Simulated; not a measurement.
# AlN/MgO: a barrier between doped leads, part 2 of 3

Wanted: conductance against doping for AlN/MgO. The lead is AlN rock salt(001) and the layer set into it MgO rock salt(001), on a common net of side 3.005 Å (+4.4 % and +0.0 % against typed lattice constants near PBE's). Layer spacings come from each crystal relaxed along the normal on that net, and the joins take the mean spacing. The first steps treat the bulk crystals alone.

PBE DFT, plane waves, PAW files (the session's first sound run).

So far. Step 3 (The bulk crystal and its band edges, strain -0.0001 …): The searched edges give 4.47 eV, as on the mesh.

**4. Relaxing along the normal, strain 0.0442, crystal AlN rock salt(001)**

System of this step: AlN. Symmetry: I4/mmm, No. 139, tetragonal system. Conventional cell: a = 3.005 Å, b = 3.005 Å, c = 3.944 Å, α = 90.00°, β = 90.00°, γ = 90.00°. Nearest to N lie 6 Al at 1.97 to 2.12 Å. Nearest to Al lie 6 N at 1.97 to 2.12 Å. Farther neighbours and most contacts between anions are not listed.

The crystal is held to the common net and relaxed along the normal.

File input.yaml:

```yaml
crystal:
  lattice:
    - [3.005, 0.0, 0.0]
    - [0.0, 3.005, 0.0]
    - [0.0, 0.0, 3.9442017715]
  atoms:
    - { symbol: "N", position: [0.0, 0.0, 0.0] }
    - { symbol: Al, position: [0.5, 0.5, 0.0] }
    - { symbol: "N", position: [0.5, 0.5, 0.5] }
    - { symbol: Al, position: [0.0, 0.0, 0.5] }
kpoints:
  mp_grid: { grid: [8, 8, 6] }
scf:
  occupations: { method: fixed }
  max_iter: 120
hamiltonian:
  xc: pbe
output: {}
relax:
  f_tol: 0.01
  max_steps: 40
  cell: { fix: [a, b, angles] }
```

Command:

```bash
dft run input.yaml --threads 4 --pin off --max-ram 16384MiB --backend cpu --events-out ev --progress --plain --runs-dir out
```

Numbers of over 12 decimals in the logs are rounded to 6 here.

Output:

```text
[...]
Crystal: 4 atoms, lattice volume = 35.616 Å³
Basis set: ecut = 420 eV, 669 PW (Γ), exchange–correlation on 48×48×54 points (8 copies of the dense FFT grid, shifted against one another)
Bands: 12, of which v1, the nominal top of the filled ones, is band 8 counted from 1 (7 counted from 0)
Symmetry: 32 space group operations
[...]
k-points: 60 of 384
[...]
SCF iter   1: F=—  HF=-1847.676935 eV  |F-HF|=—  |Δ(HF+E_count)|=         —  Δρ=1.27e-3  dr2=1.34e-4  ethr=1.77e-3  ⟨swp⟩=5.1  Hψ=3887  notcnv=0  defer=75
[...]
SCF iter   6: F=-1847.677309 eV  HF=-1847.677309 eV  |F-HF|=4.80e-11  |Δ(HF+E_count)|=   4.19e-9  Δρ=7.08e-7  dr2=1.04e-10  ethr=5.18e-11  ⟨swp⟩=1.0  Hψ=2215  notcnv=0
SCF 1 converged in 6 iterations: F = -1847.677309 eV  dr2 = 1.04e-10
[...]
relax step   1: F+E_penalty+E_count = -1847.67730852 eV  Δ(F+E_penalty+E_count) = +0.000e0 eV  max|allowed force component| = 2.330e-29 eV/Å  Δτ_max = 0.0000 Å  P = -9.995 GPa  Ω = 35.616 Å³  fix = [a, b, alpha, beta, gamma]  reactions: a -15.114, b -15.114 GPa  (6 SCF iters, dr2 threshold 1.00e-7 eV, accepted)
Crystal: 4 atoms, lattice volume = 35.621 Å³
[...]
SCF iter   2: F=-1847.677298 eV  HF=-1847.677298 eV  |F-HF|=6.95e-8  |Δ(HF+E_count)|=   1.71e-6  Δρ=1.93e-5  dr2=9.04e-8  ethr=9.25e-10  ⟨swp⟩=2.5  Hψ=2556  notcnv=0
SCF 2 converged in 2 iterations: F = -1847.677298 eV  dr2 = 9.04e-8
[...]
relax step   2: F+E_penalty+E_count = -1847.67729774 eV  Δ(F+E_penalty+E_count) = +1.077e-5 eV  max|allowed force component| = 1.006e-29 eV/Å  Δτ_max = 0.0000 Å  P = -10.035 GPa  Ω = 35.621 Å³  energy of the carried Pulay correction = -1.730e-5 eV  fix = [a, b, alpha, beta, gamma]  reactions: a -15.138, b -15.138 GPa  (2 SCF iters, dr2 threshold 1.48e-7 eV, accepted)
Crystal: 4 atoms, lattice volume = 35.633 Å³
[...]
SCF iter   3: F=-1847.677264 eV  HF=-1847.677264 eV  |F-HF|=4.02e-8  |Δ(HF+E_count)|=   1.54e-7  Δρ=1.48e-5  dr2=6.78e-8  ethr=4.48e-10  ⟨swp⟩=4.0  Hψ=2325  notcnv=0
SCF 3 converged in 3 iterations: F = -1847.677264 eV  dr2 = 6.78e-8
relax step   3: F+E_penalty+E_count = -1847.67726435 eV  Δ(F+E_penalty+E_count) = +3.340e-5 eV  max|allowed force component| = 1.183e-30 eV/Å  Δτ_max = 0.0000 Å  P = -10.124 GPa  Ω = 35.633 Å³  energy of the carried Pulay correction = -5.683e-5 eV  fix = [a, b, alpha, beta, gamma]  reactions: a -15.187, b -15.187 GPa  (3 SCF iters, dr2 threshold 7.16e-8 eV, accepted)
[...]
SCF iter   4: F=-1847.677334 eV  HF=-1847.677334 eV  |F-HF|=1.00e-11  |Δ(HF+E_count)|=  9.70e-10  Δρ=4.36e-7  dr2=3.98e-11  ethr=1.00e-12  ⟨swp⟩=3.0  Hψ=3002  notcnv=0
SCF 4 converged in 4 iterations: F = -1847.677334 eV  dr2 = 3.98e-11
relax step   4: F+E_penalty+E_count = -1847.67733445 eV  Δ(F+E_penalty+E_count) = -7.010e-5 eV  max|allowed force component| = 1.874e-30 eV/Å  Δτ_max = 0.0000 Å  P = -10.122 GPa  Ω = 35.633 Å³  fix = [a, b, alpha, beta, gamma]  reactions: a -15.185, b -15.185 GPa  stress off target by 5.29e-3 GPa on what of the cell is left free  SCF on the basis re-selected at this cell (its energy is not comparable with the rows above)  (4 SCF iters)
[...]
SCF converged after 4 iterations
Free energy (F): -1847.677334 eV
[...]
Internal energy: -1847.677334 eV  (E = F + TS)
E sigma→0 (E₀):  -1847.677334 eV
Fermi energy:    10.363163 eV
[...]
--- Stress (GPa, compression-positive) ---
      -15.185494      -0.000000      -0.000000
       -0.000000     -15.185494       0.000000
       -0.000000       0.000000       0.005286
  P = ⅓ Tr σ = -10.1219 GPa (-101.219 kbar)
--- Relaxed structure (3 steps of the walk, 3 accepted, 1 SCFs on fresh bases) ---
[...]
cell:  # Å, volume = 35.6330 Å³
    - [3.005, 0, 0]
    - [0, 3.005, 0]
    - [0, 0, 3.946056]
  atoms:
    - { symbol: N, position: [0, 0, 0] }
    - { symbol: Al, position: [0.5, 0.5, 0] }
    - { symbol: N, position: [0.5, 0.5, 0.500000] }
    - { symbol: Al, position: [0, 0, 0.500000] }
```

Elapsed: 1.5 s, on 4 threads of Arm Neoverse V1, shared host; peak memory 0.31 GiB; 4.8 s of CPU time.

Little changed from the start: no atom moved by 0.005 Å and no cell edge by 0.1 %.

Numbers from this step:

```
free energy  : -1847.6773 eV
Fermi energy : 10.36 eV
pressure     : -10.12 GPa
```

**5. Band edges, strain 0.0442, crystal AlN rock salt(001)**

The band edges of the next crystal.

Edit input.yaml of step 4 so:

```diff
@@ -4,3 +4,3 @@
     - [0.0, 3.005, 0.0]
-    - [0.0, 0.0, 3.9442017715]
+    - [0.0, 0.0, 3.9460557924]
   atoms:
@@ -12,2 +12,3 @@
   mp_grid: { grid: [8, 8, 6] }
+  band_path: { path: [VBM, CBM], npoints: 24 }
 scf:
@@ -17,6 +18,7 @@
   xc: pbe
-output: {}
-relax:
-  f_tol: 0.01
-  max_steps: 40
-  cell: { fix: [a, b, angles] }
+output:
+  eigenvalues: true
+checkpoint:
+  write: AlN.run
+  compress: false
+  write_wavefunctions: false
```

Output:

```text
[...]
Crystal: 4 atoms, lattice volume = 35.633 Å³
Basis set: ecut = 420 eV, 669 PW (Γ)
Bands: 12, of which v1, the nominal top of the filled ones, is band 8 counted from 1 (7 counted from 0)
Symmetry: 32 space group operations
[...]
k-points: 60 of 384
[...]
SCF iter   1: F=—  HF=-1847.676921 eV  |F-HF|=—  |Δ(HF+E_count)|=         —  Δρ=1.27e-3  dr2=1.34e-4  ethr=1.77e-3  ⟨swp⟩=5.1  Hψ=3880  notcnv=0  defer=75
[...]
SCF iter   6: F=-1847.677297 eV  HF=-1847.677297 eV  |F-HF|=5.50e-11  |Δ(HF+E_count)|=   4.31e-9  Δρ=7.40e-7  dr2=1.15e-10  ethr=6.01e-11  ⟨swp⟩=3.5  Hψ=3805  notcnv=0
SCF 1 converged in 6 iterations: F = -1847.677297 eV  dr2 = 1.15e-10
[...]
SCF converged after 6 iterations
Free energy (F): -1847.677297 eV
[...]
Internal energy: -1847.677297 eV  (E = F + TS)
E sigma→0 (E₀):  -1847.677297 eV
Fermi energy:    10.363142 eV
[...]
--- Band table (eV; the first three rows and the last of 60) ---
  k-point 0: bands = [... 4 lower, 7.2411, 9.7732, 10.3631, 10.3631, 13.8143, 14.7462, 15.1434, 21.8040]
  k-point 1: bands = [... 4 lower, 7.3950, 9.1098, 10.0650, 10.0650, 14.3477, 15.4031, 15.4067, 21.3106]
  k-point 2: bands = [... 4 lower, 7.8433, 7.8433, 9.3496, 9.3496, 15.7403, 16.1797, 16.6394, 19.2197]
  k-point 59: bands = [... 4 lower, 5.0093, 5.0093, 5.9783, 5.9783, 17.8953, 17.8953, 20.7416, 20.7416]
```

The job ended after 1.1 s (4 threads; peak memory 0.29 GiB).

This step gave:

```yaml
gap_on_the_k_mesh: 3.451 eV
gap_on_path: 3.451 eV, by band count; negative where bands overlap
```

Levels at VBM (eV): -6.85, -3.12, -3.12, -0.59, 0.00, 0.00, 3.45, 4.38, 4.78.

The searched edges give 3.45 eV, as on the mesh.

**6. Conductance between doped leads, carrier density 5e20 electrons a cm³**

This step: PBE DFT, plane waves, PAW files; ballistic transmission by layer matching, the first crystal as both leads.

System of this step: AlN (10) / MgO (2). The cell holds 24 atoms: 10 N, 10 Al, 2 O and 2 Mg. Its edges and angles: a = 3.005 Å, b = 3.005 Å, c = 23.987 Å, α = 90.0°, β = 90.0°, γ = 90.0°. Regions: 0: AlN, 20 atoms (10 N and 10 Al); 1: MgO, 4 atoms (2 O and 2 Mg). The structure's axis is c. The cell carries charge −0.1083.

A background charge fills the lead's band edge, with occupations at 300 K and a denser mesh for the small Fermi surface.

File input.yaml:

```yaml
crystal:
  lattice:
    - [3.005, 0.0, 0.0]
    - [0.0, 3.005, 0.0]
    - [0.0, 0.0, 23.9865606694]
  atoms:
    - { symbol: "N", position: [0.0, 0.0, 0.0] }
    - { symbol: Al, position: [0.5, 0.5, 0.0] }
    - { symbol: "N", position: [0.5, 0.5, 0.0822555565] }
    - { symbol: Al, position: [0.0, 0.0, 0.0822555565] }
    - { symbol: "N", position: [0.0, 0.0, 0.164511113] }
    - { symbol: Al, position: [0.5, 0.5, 0.164511113] }
    - { symbol: "N", position: [0.5, 0.5, 0.2467666695] }
    - { symbol: Al, position: [0.0, 0.0, 0.2467666695] }
    - { symbol: "N", position: [0.0, 0.0, 0.329022226] }
    - { symbol: Al, position: [0.5, 0.5, 0.329022226] }
    - { symbol: "N", position: [0.5, 0.5, 0.4112777825] }
    - { symbol: Al, position: [0.0, 0.0, 0.4112777825] }
    - { symbol: "N", position: [0.0, 0.0, 0.493533339] }
    - { symbol: Al, position: [0.5, 0.5, 0.493533339] }
    - { symbol: "N", position: [0.5, 0.5, 0.5757888954] }
    - { symbol: Al, position: [0.0, 0.0, 0.5757888954] }
    - { symbol: "N", position: [0.0, 0.0, 0.6580444519] }
    - { symbol: Al, position: [0.5, 0.5, 0.6580444519] }
    - { symbol: "N", position: [0.5, 0.5, 0.7403000084] }
    - { symbol: Al, position: [0.0, 0.0, 0.7403000084] }
    - { symbol: O, position: [0.0, 0.0, 0.8257888954] }
    - { symbol: Mg, position: [0.5, 0.5, 0.8257888954] }
    - { symbol: O, position: [0.5, 0.5, 0.914511113] }
    - { symbol: Mg, position: [0.0, 0.0, 0.914511113] }
total_charge: -0.1083
kpoints:
  mp_grid: { grid: [16, 16, 3] }
scf:
  occupations: { method: fermi_dirac, width: 0.02585 }
  max_iter: 120
hamiltonian:
  xc: pbe
output:
  eigenvalues: true
  transmission: { leads: [[8, 10]], kmesh: [30, 30] }
  write_potential: true
  write_density: true
  volumetric_format: npy
```

Output:

```text
[...]
Crystal: 24 atoms, lattice volume = 216.599 Å³
Basis set: ecut = 420 eV, 4145 PW (Γ)
Bands: 81, of which v1, the nominal top of the filled ones, is band 56 counted from 1 (55 counted from 0)
Symmetry: 16 space group operations
[...]
k-points: 90 of 768
[...]
SCF iter   1: F=—  HF=-14224.815852 eV  |F-HF|=—  |Δ(HF+E_count)|=         —  Δρ=3.13e-3  dr2=3.12e-1  ethr=1.77e-3  ⟨swp⟩=9.9  Hψ=39931  notcnv=0  defer=432
[...]
SCF iter  14: F=-14224.783638 eV  HF=-14224.783638 eV  |F-HF|=2.00e-8  |Δ(HF+E_count)|=   4.07e-8  Δρ=1.90e-6  dr2=2.27e-8  ethr=8.92e-11  ⟨swp⟩=17.0  Hψ=36936  notcnv=0
SCF 1 converged in 14 iterations: F = -14224.783638 eV  dr2 = 2.27e-8
[...]
transmission: 443 of 4352 steps passed
transmission: 875 of 4352 steps passed
[...]
transmission: 4352 of 4352 steps passed
Second SCF, for the conductance: iteration 1, dr2 1.848e-4 eV
Second SCF, for the conductance: iteration 2, dr2 1.585e-4 eV
Second SCF, for the conductance: iteration 3, dr2 7.692e-5 eV
Second SCF, for the conductance: iteration 4, dr2 7.953e-6 eV
Second SCF, for the conductance: iteration 5, dr2 1.228e-6 eV
Second SCF, for the conductance: iteration 6, dr2 6.219e-7 eV
Second SCF, for the conductance: iteration 7, dr2 2.889e-7 eV
Second SCF, for the conductance: iteration 8, dr2 1.018e-7 eV
Second SCF, for the conductance: iteration 9, dr2 1.200e-8 eV
transmission: 443 of 4352 steps passed
transmission: 875 of 4352 steps passed
[...]
transmission: 4352 of 4352 steps passed
SCF converged after 14 iterations
Free energy (F): -14224.783638 eV
[...]
Internal energy: -14224.783255 eV  (E = F + TS)
E sigma→0 (E₀):  -14224.783447 eV
Entropy (-TS):   -0.000383 eV (-0.016 meV/atom)
Fermi energy:    14.153995 eV
[...]
--- Band table (eV; the first three rows and the last of 90) ---
  k-point 0: bands = [... 52 lower, 10.0159, 10.0159, 10.2073, 10.2073, 13.7680, 13.8788, 14.3889, 14.7794, ... 21 higher]
  k-point 1: bands = [... 52 lower, 10.0241, 10.0241, 10.2046, 10.2046, 13.7766, 13.8913, 14.3390, 14.7448, ... 21 higher]
  k-point 2: bands = [... 52 lower, 9.9378, 9.9780, 10.0073, 10.1926, 13.9303, 14.0422, 14.5374, 14.9273, ... 21 higher]
  k-point 89: bands = [... 52 lower, 7.6310, 7.6310, 7.9720, 7.9720, 14.3533, 14.3533, 14.7946, 14.7946, ... 21 higher]
--- Transmission ---
  basis      : 81 plane waves across, 32 finite elements along
  points     : 136, standing for a mesh of 30 x 30
  filling    : by a second SCF (9 iterations) under fermi_dirac of width 0.025852 eV on a mesh of 30 x 30 x 8, whose Fermi level is 14.155173 eV
  energies   : 21 from -0.258520 to 0.258520 eV about the Fermi level, 0.025852 eV apart; the leads are filled to 0.000000 eV, and channels, transmission and decay are at 0.000000 eV
  crystal 0  : N1Al1, at the sites [8, 10], period 1.9730 Å, over 19.73 Å; its Hamiltonian steps by up to 9.7 meV
    offset         : up to 0.0000 Å between an atom of the period and one for which it stands
    filled         : 64.5 meV under the level at which it is neutral
    channels       : 4.111111e-2 a spin
    conductance    : 3.1443e13 S/m² at 300 K; may be off by some 0.0 % by where its bands' edges are placed, 23.4 % from the k-mesh, 14.7 % from the distance to neutral
    slowest decay  : 0.0961 /Å at (0.5000, 0.5000)
  junction   : crystal 0 to crystal 0, 9.58 to 31.59 Å
    transmission   : 2.412998e-4 a spin
    conductance    : 5.8534e11 S/m² at 300 K (1.6622e11 on every other point, 5.8519e11 on every other energy)
    error estimate : 0.0 % from the energy spacing and 0.0 % from band edges of the leads and from resonances (wavevectors taken as independent; lower de), 105.4 % from the k-mesh, 22.4 % from the steps of its leads' Hamiltonians or their offsets (lay more layers), 31.8 % from the distance to neutral
    resistance     : 1.6766e0 Ω µm² beyond half of each lead's own
```

Wall time 6.6 min (4 threads); peak memory 6.6 GiB; 26 min of CPU time.

Numbers from this step:

```
free energy                                         : -14224.7836 eV
Fermi energy                                        : 14.15 eV
transmission at the Fermi level (a spin, zone mean) : 2.41e-4
channels of the lower lead                          : 0.04111
potential step in the lower lead                    : 9.7 meV
ballistic conductance of the lower lead             : 3.14e13 S/m²
junction conductance                                : 5.85e11 S/m²
error estimates by source, in the log's order       : 0, 0, 105.4, 22.4, 31.8 %
resistance-area product beyond the leads            : 1.677 Ω um²
```

One spin. Transmission, zone mean against energy, zero at the Fermi level of the second SCF:

```
energy (eV)  transmission, zone mean
     -0.259                   7.1e-5
     -0.233                   6.7e-5
     -0.207                   9.6e-4
     -0.181                   1.4e-4
     -0.155                   2.8e-4
     -0.129                   1.3e-4
     -0.103                   1.2e-4
     -0.078                   1.2e-4
     -0.052                   1.4e-4
     -0.026                  0.00447
      0.000                   2.4e-4
      0.026                   3.7e-4
      0.052                   2.7e-4
      0.078                   2.8e-4
      0.103                   3.0e-4
      0.129                   3.7e-4
      0.155                   4.4e-4
      0.181                  0.00124
      0.207                  0.00128
      0.233                  0.00150
      0.259                  0.00110
```

One spin. Open channels, zone mean against energy, zero at the Fermi level of the second SCF:

```csv
energy (eV),"open channels, zone mean"
-0.259,0.0144
-0.233,0.0144
-0.207,0.0144
-0.181,0.0233
-0.155,0.0233
-0.129,0.0233
-0.103,0.0233
-0.078,0.0278
-0.052,0.0278
-0.026,0.0322
0.000,0.0411
0.026,0.0411
0.052,0.0411
0.078,0.0411
0.103,0.0411
0.129,0.0478
0.155,0.0567
0.181,0.07
0.207,0.0789
0.233,0.0833
0.259,0.0833
```

Transmission over k1 and k2. At 0.0000 eV from the Fermi level.

Ten even steps from '0' (0.00 × 1e-2) to '9' (1.22 × 1e-2), each cell a mean:
```
000000000000000000000000000000
000000000000000000000000000000
000000000000000000000000000000
000000000000000000000000000000
000000000000000000000000000000
000000000000000000000000000000
000000000000000000000000000000
000000000000000000000000000000
000000000000002820000000000000
000000000000024642000000000000
000000000000847974800000000000
000000000000125752100000000000
000000000000002720000000000000
000000000000000200000000000000
000000000000000000000000000000
000000000000000000000000000000
000000000000000000000000000000
000000000000000000000000000000
000000000000000000000000000000
000000000000000000000000000000
000000000000000000000000000000
000000000000000000000000000000
```
Columns: k1 (b1) from -0.5 to 0.467; rows upwards: k2 (b2) from -0.5 to 0.467.

Open channels of the lower lead over k1 and k2. At 0.0000 eV from the Fermi level.

Ten even steps from '0' (0.00) to '9' (1.00), each cell a mean:
```
000000000000000000000000000000
000000000000000000000000000000
000000000000000000000000000000
000000000000000000000000000000
000000000000000000000000000000
000000000000000000000000000000
000000000000000000000000000000
000000000000000000000000000000
000000000000029992000000000000
000000000000499999400000000000
000000000000999999900000000000
000000000000799999700000000000
000000000000049994000000000000
000000000000001110000000000000
000000000000000000000000000000
000000000000000000000000000000
000000000000000000000000000000
000000000000000000000000000000
000000000000000000000000000000
000000000000000000000000000000
000000000000000000000000000000
000000000000000000000000000000
```
Columns: k1 (b1) from -0.5 to 0.467; rows upwards: k2 (b2) from -0.5 to 0.467.

G = 5.9e11 S/m² (1/G = 1.71 Ω µm²). The largest error estimate is 105 %, from the mesh across the current. In the worse lead the potential repeats within 9.7 meV, which the program lets pass, though it still puts 22 % of error on the junction's conductance through them.

(Part 2 of 3 ends here.)

[Logs are printed without paths, hosts, clocks, repeated set-up lines and the standing remarks that a program may print on its own settings, such as how far it seeks lower states.]

[Hosts, paths, dates, database ids (printed as entryN), source tags and the programs' standing remarks are cut or masked in the printed files.]
